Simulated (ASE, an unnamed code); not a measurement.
# A ladder of settings on 1/2<111> screw dislocation dipole in Li (120 atoms), part 2 of 2

One fixed geometry of 1/2<111> screw dislocation dipole in Li (120 atoms) is solved on a ladder of settings.

unnamed code; Kohn-Sham DFT, PBE, PAW (set soft_2), plane waves.

The cell: 120 Li. The cell is under 6 Å thick along one periodic direction. The host structure and its lattice constant were typed by rule, without a check against the phase diagram.

So far. Step 3 (Functional PBE0 (Γ alone)): Forces differ from the reference by 6.7 meV/Å r.m.s.; the pressure by -2.6 GPa. It took 62 min and 85 cycles; the reference's time can't be set against it, since the two runs asked for unlike analyses. Against the run at Γ alone with the reference's functional, forces differ by 4.0 meV/Å r.m.s., and the level spacing by +0.14 eV.

In doubt: the hybrid run may have settled on a false gap or state (step 3), so the values of those runs are not to be relied on; a hybrid run on one k-point (step 3), which bears on gaps, levels and energies.

## 4. Γ point alone

Γ alone is the cheapest sampling; it is sound only if the cell is large enough.

This step: Kohn-Sham DFT, PBE, PAW (set soft_2), plane waves (unnamed code).

Input file input.yaml:

```yaml
crystal:
  lattice:
    - [34.39084, 0.0, 0.0]
    - [0.0, 24.81945, -1.51985]
    - [0.0, 0.0, 3.03975]
  atoms:
    [... the 120 atom lines of step 2 ...]
kpoints:
  mp_grid: { grid: [1, 1, 1] }
hamiltonian:
  xc: pbe
scf:
  occupations: { method: fermi_dirac, width: 0.1 }
output:
  forces: true
  stress: true
  populations: true
  dos:
    method: { smearing: { sigma: 0.15 } }
    de: 0.1
    projected: { site_lists: { Li: [Li] } }
  eigenvalues: true
```

The run is started by

```sh
> dft run input.yaml --threads 4 --pin off --max-ram 8192MiB --backend cpu --events-out ev --progress --plain --runs-dir out
```

Numbers of over 12 decimals in the logs are rounded to 6 here.

What it wrote:

```text
[...]
Crystal: 120 atoms, lattice volume = 2594.614 Å³
Basis set: ecut = 420 eV, 50437 PW (Γ), exchange–correlation on 480×360×48 points (8 copies of the dense FFT grid, shifted against one another)
Bands: 300, of which v1, the nominal top of the filled ones, is band 180 counted from 1 (179 counted from 0)
Symmetry: 1 space group operations
[...]
k-points: 1
[...]
SCF iter   1: F=—  HF=-24665.922394 eV  |F-HF|=—  |Δ(HF+E_count)|=         —  Δρ=2.93e-3  dr2=2.82e-1  ethr=1.77e-3  ⟨swp⟩=8.0  Hψ=1545  notcnv=0  defer=54
[...]
SCF iter   7: F=-24665.981514 eV  HF=-24665.981514 eV  |F-HF|=3.92e-9  |Δ(HF+E_count)|=   5.37e-8  Δρ=4.54e-7  dr2=1.28e-8  ethr=2.78e-11  ⟨swp⟩=14.0  Hψ=1640  notcnv=0
SCF 1 converged in 7 iterations: F = -24665.981514 eV  dr2 = 1.28e-8
[...]
SCF converged after 7 iterations
Free energy (F): -24665.981514 eV
[...]
Internal energy: -24664.281242 eV  (E = F + TS)
E sigma→0 (E₀):  -24665.131378 eV
Entropy (-TS):   -1.700272 eV (-14.169 meV/atom)
Fermi energy:    -0.143976 eV
[...]
--- Forces (eV/Å), atoms counted from 1 ---
  atom   1  Li    -0.06204767     0.02759890    -0.00959515
  atom   2  Li     0.04048315    -0.03049398     0.02048041
  atom   3  Li    -0.07303279     0.01037069     0.00190063
  atom   4  Li     0.03581515    -0.04375305     0.01525763
  atom   5  Li    -0.00829637     0.01699391    -0.01642183
  atom   6  Li     0.03981523     0.00457406    -0.00323194
  atom   7  Li    -0.01336592    -0.00563060     0.00856841
  atom   8  Li    -0.05318072    -0.00878606     0.01272602
  atom   9  Li    -0.01063050     0.00609103    -0.00504100
  atom  10  Li     0.04426571     0.02615090    -0.00576848
  atom  11  Li     0.01521767     0.04790153     0.00690469
  atom  12  Li     0.01438480     0.02403839    -0.00367603
  atom  13  Li     0.03362686     0.01335763    -0.00760100
  atom  14  Li    -0.03835210     0.00591208     0.00357738
[...]
atom 119  Li     0.02373381     0.01029215    -0.00064986
  atom 120  Li    -0.01217848     0.00120461    -0.00256836
  max |Σ_I F_I| component: 2.04e-6 eV/Å
--- Stress (GPa, compression-positive) ---
        0.287081       0.002694       0.025471
        0.002694      -0.401413       0.004400
        0.025471       0.004400     -10.592574
  P = ⅓ Tr σ = -3.5690 GPa (-35.690 kbar)
--- Band table (eV) ---
[...]
--- Löwdin populations: 120 sites ---
  site symbol       q [e]
     0     Li      2.9748
     1     Li      2.9729
     2     Li      2.9745
[...]
119     Li      2.9782
  spilling = 0.008782 (of n_electrons = 360.000000)
```

Wall time 60 s (4 threads of Arm Neoverse N1, shared host); peak memory 2.3 GiB; 3.8 min of CPU time.

Forces differ from the reference by 5.6 meV/Å r.m.s.; the energy by -860 meV/atom and the pressure by -2.8 GPa. The setting is coarser than the default on purpose.

## 5. Cutoff 250 eV

The basis is cut, and this run measures the price in accuracy. It goes from 420 to 250 eV.

input.yaml, the sections that differ from step 4:

```yaml
kpoints:
  mp_grid: { grid: [1, 1, 7] }
output:
  forces: true
  stress: true
  populations: intrinsic
  dos:
    method: { smearing: { sigma: 0.15 } }
    de: 0.1
    projected: { site_lists: { Li: [Li] } }
  eigenvalues: true
basis:
  ecutwfc: "250 eV"
# crystal, hamiltonian, scf: as in step 4
```

What it wrote:

```text
Warning: basis.ecutwfc = 250 eV is below the records' recommended 420 eV, and the density's cutoff is lower with it unless basis.ecutrho_ratio is high enough to keep the records' density cutoff: compare with a run at a higher cutoff
Engine: dft, aarch64-unknown-linux-gnu
Pseudopotentials: kind: paw
Pseudopotential: Li, paw, valence charge 3, recommended cutoff 420 eV (normal), Li.paw
Functional definition: PBE
  parameter kappa = 0.804
  parameter beta = 0.066725
  exchange = pbe_x(kappa = kappa, mu = beta*pi^2/3)
  correlation = pbe_c(beta = beta)
Crystal: 120 atoms, lattice volume = 2594.614 Å³
Basis set: ecut = 250 eV, 23065 PW (Γ), exchange–correlation on 360×270×32 points (8 copies of the dense FFT grid, shifted against one another)
Bands: 300, of which v1, the nominal top of the filled ones, is band 180 counted from 1 (179 counted from 0)
Symmetry: 1 space group operations
Space group: P1 (ITA 1), of the structure as read, at distance tolerance 1.4e-4 Å
k-points: 4 of 7 (time reversal used)
Non-local potential: Li, projectors of the file, l = 0: 3, l = 1: 2, l = 2: 1
PAW form: soft (Blöchl's): semilocal exchange-correlation on the pseudo side does not see the compensation charge
PAW one-centre angular grid: Li, 110 points (default); XC on 64 Gauss nodes
Initial density: superposition of atomic densities (neutral atoms: chi_scale 0, normalization atom), corrected by the library's trained network
Initial wavefunctions: pseudopotential atomic-orbital guess
Functional: x = pbe(κ = 0.804, μ = 0.219515), c = pbe(β = 0.066725)
```

It took 92 s on 4 threads; peak memory 5.1 GiB.

The run was cut off at its time limit.

The session had allowed this step about 92 s.

Runs without a result: cutoff 250 eV (cut at the time limit).

## 6. What each setting buys

Each row is set against the plane-wave reference (Kohn-Sham DFT, PBE, PAW (set soft_2), plane waves; r.m.s. force component 0.0265 eV/Å). Energies are set beside the reference only for runs with its functional, potentials and electron count. Times are for 4 threads of Arm Neoverse N1, shared host. The reference's time includes grids, which some other runs skip.

```
                      run  Δ force, r.m.s. (meV/Å)  Δ energy (meV/atom)  Δ pressure (GPa)  cycles    time  host memory (GiB)
                reference                        -                    -                 -       7  10 min                5.8
functional PBE0 (Γ alone)                     6.72                    -             -2.64      85  62 min                6.8
            Γ point alone                     5.58                 -860             -2.76       7    60 s                2.3
```

## 7. The reference in detail

With the settings judged, the reference run is read for its physics.

Length of the force by element:

```
element  coordination  atoms  mean length of the force (eV/Å)  spread   least   most
     Li           all    120                             0.04  0.0224  0.0028  0.156
```

The mean of these charges, 0.090 e, is only the charge that the projection spills.

Löwdin charges by element (they lack the spilled electrons, 0.090 e an atom on average):

```
element  coordination  atoms  mean charge (e)  spread   least   most
     Li           all    120           0.0899  0.0039  0.0814  0.105
```

States in the cell by windows of 1 eV, zero at the Fermi level; the larger projections on atomic orbitals stand beside the total:

```
from (eV)  to (eV)  total  Li s
      -14       -4    0.0   0.0
       -4       -3    5.6   5.6
       -3       -2   26.6  26.3
       -2       -1   34.0  32.7
       -1        0   52.2  44.0
        0        1   61.4  28.9
        1        2   38.7  10.2
        2        3   24.3   4.5
```

The curve was stored every 0.100 eV, coarse against its broadening of 0.08 eV, so these counts are rough.

The stored curve holds about 118 of the 360 electrons; the rest, give or take the few that broadening carries across the Fermi level, lie in deeper levels below its range.

The levels nearest the highest filled one (over half full), pooled over k-points and spins:

```
level less the highest filled one (eV)  occupation
                               -0.0755        1.44
                               -0.0397        1.29
                               -0.0173        1.18
                               -0.0129        1.16
                               -0.0076        1.14
                                     0        1.10
                                0.0225       0.986
                                 0.027       0.964
                                0.0356       0.921
                                0.0455       0.872
                                0.0547       0.827
                                0.0658       0.774
```

Electrostatic potential energy in the ab plane at fractional z = 0.474, with atoms of Li within 0.2 Å of it. With pseudopotentials it is smooth inside the atoms' cores, unlike the true potential.

Ten even steps from '0' (-19 eV) to '9' (3 eV), each cell a mean:
```
99998633689999999999998999997435899999999999
99999999999999998756899999999999999999997557
98888999998999997200589998889999999999973003
99999988999999999988999999999889999999998889
99998401489987668999999999985104899986679999
99999866899998888999999999998778999998889999
98668999999999998767899985458999999999997557
87447899999999998767899973247999999999987447
99999999999998778999999999999999999987789999
99999866899971004899988899999888999840027999
99999999999998778999999999999999999987789999
84214899987789999999999973247999877899999999
86435899988889999999999974458999877899999999
89999999999998889999976789999999999998899999
68999999999987668999720168999999999987789997
99999999998899999999998899999999988999999999
99999999720048999888999998899998400279998778
99999999875689999999999999999999865789999889
89999766799999999999854589998778999999999999
79998633689999999999743479998657899999999999
99999999998999999888899999999999999999998888
99999999875689997201689999999999865789983004
99999999999999999878899999999999999999998778
89998422589999999999988899985213799999999999
```
Columns run along a (16.0 Å, from fractional 0.27 to 0.73 of the cell; values clipped at the 3rd and 97th percentile), rows up along b (24.9 Å). Atoms in or near the plane, at fractional coordinates: Li at (0.58, 0.00), Li at (0.62, 0.30), Li at (0.33, 0.00), Li at (0.37, 0.30), Li at (0.67, 0.60), Li at (0.71, 0.90), Li at (0.42, 0.60), Li at (0.29, 0.50), Li at (0.46, 0.90).

Valence density in the ab plane at fractional z = 0.474, with atoms of Li within 0.2 Å of it. It is the smooth field of the valence electrons, not physical close to the nuclei.

Ten steps, logarithmic in the rise over the least value, from '0' (0.0 e/Å³) to '9' (4.1 e/Å³), each cell a mean:
```
00000377200000000000000000001674000000000000
00000000000000000143000000000000000000001441
00000000000000000698300000000000000000005994
00000000000000000000000000000000000000000000
00000387300000110000000000002673000001100000
00000022000000000000000000000120000000000000
00220000000000000010000004530000000000000330
00331000000000000021000005750000000000001441
00000000000000100000000000000000000001100000
00000000000006994000000000000000000039960000
00000000000000110000000000000000000000100000
04895000000000000000000006750000001000000000
02773000000000000000000005640000000000000000
00000000000000000000012100000000000000000000
10000000000000110000058610000000000000000000
00000000000000000000000000000000000000000000
00000000069830000000000000000000389600000000
00000000024400000000000000000000044200000000
00000033000000000000035400000010000000000000
00000154100000000000046500000120000000000000
00000000000000000000000000000000000000000000
00000000001100000586100000000000011000004883
00000000000000000010000000000000000000000110
00000498400000000000000000003896000000000000
```
Columns run along a (16.0 Å, from fractional 0.27 to 0.73 of the cell), rows up along b (24.9 Å). Atoms in or near the plane, at fractional coordinates: Li at (0.58, 0.00), Li at (0.62, 0.30), Li at (0.33, 0.00), Li at (0.37, 0.30), Li at (0.67, 0.60), Li at (0.71, 0.90), Li at (0.42, 0.60), Li at (0.29, 0.50), Li at (0.46, 0.90).

Löwdin charges run from +0.08 to +0.10 e, about a mean that is the spilled charge alone. Among metals such projection charges depend strongly on the orbitals used and are no measure of ionicity.

## 8. Distances and neighbours

Bonds and neighbours are counted at the geometry of the runs.

Density 0.533 g/cm³, 21.62 Å³ an atom.

Pair distribution function in bins of 0.1 Å:

```
r (Å)  total
 2.75   0.00
 2.85   0.17
 2.95   2.58
 3.05  10.40
 3.15   1.69
 3.25   0.22
 3.35   1.09
 3.45   2.71
 3.55   3.08
 3.65   1.04
 3.75   0.21
 3.85   0.04
 3.95   0.07
 4.05   0.02
 4.15   0.00
 4.25   0.02
 4.35   0.03
 4.45   0.01
 4.55   0.04
 4.65   0.11
 4.75   0.30
 4.85   0.96
 4.95   4.59
 5.05   1.67
 5.15   0.47
 5.25   0.19
 5.35   0.09
 5.45   0.12
 5.55   0.50
 5.65   1.25
 5.75   3.29
 5.85   4.16
 5.95   2.30
 6.05   2.53
 6.15   1.01
 6.25   0.42
 6.35   0.05
 6.45   0.10
 6.55   0.10
 6.65   0.06
 6.75   0.22
 6.85   0.26
 6.95   0.50
 7.05   0.53
```

The surroundings of Li94, which bears the longest force, nearest first, numbered as they follow in the input and with coordinates relative to it.

```
 atom      x      y      z  distance (Å)  Löwdin charge (e)      Fx      Fy  Fz (eV/Å)
 Li94   0.00   0.00   0.00          0.00               0.10  -0.136   0.076     -0.011
 Li95   2.84   0.03   0.25          2.85               0.10   0.091   0.025      0.020
 Li71   1.40  -2.49  -0.15          2.86               0.10   0.019  -0.068     -0.020
Li111  -1.45   2.52   0.84          3.03               0.09  -0.017  -0.035      0.015
 Li94   0.00   0.00  -3.04          3.04               0.10  -0.136   0.076     -0.011
 Li94   0.00   0.00   3.04          3.04               0.10  -0.136   0.076     -0.011
 Li93  -2.92   0.04  -0.87          3.05               0.09   0.026  -0.016     -0.011
 Li90   1.41   2.50  -1.44          3.21               0.08   0.004  -0.034      0.007
 Li98  -1.46  -2.46   1.47          3.21               0.08   0.019   0.017      0.004
 Li98  -1.46  -2.46  -1.57          3.26               0.08   0.019   0.017      0.004
 Li90   1.41   2.50   1.60          3.29               0.08   0.004  -0.034      0.007
 Li93  -2.92   0.04   2.17          3.64               0.09   0.026  -0.016     -0.011
Li111  -1.45   2.52  -2.20          3.65               0.09  -0.017  -0.035      0.015
```

## 9. Results

```json
{
 "free energy per atom": "-204.6903 eV/atom",
 "density": "0.533 g/cm³",
 "pressure": "-0.8073 GPa",
 "r.m.s. force component": "0.02645 eV/Å",
 "wall time of the 4 DFT runs": "75 min"
}
```

The setting Γ point alone changes forces by 5.6 meV/Å r.m.s.

94 levels are partly filled, by over 2 % (on the run's k-points), as in a metal.

[Logs are printed without paths, hosts, clocks, repeated set-up lines and the standing remarks that a program may print on its own settings, such as how far it seeks lower states.]

[Hosts, paths, dates, database ids (printed as entryN), source tags and the programs' standing remarks are cut or masked in the printed files.]
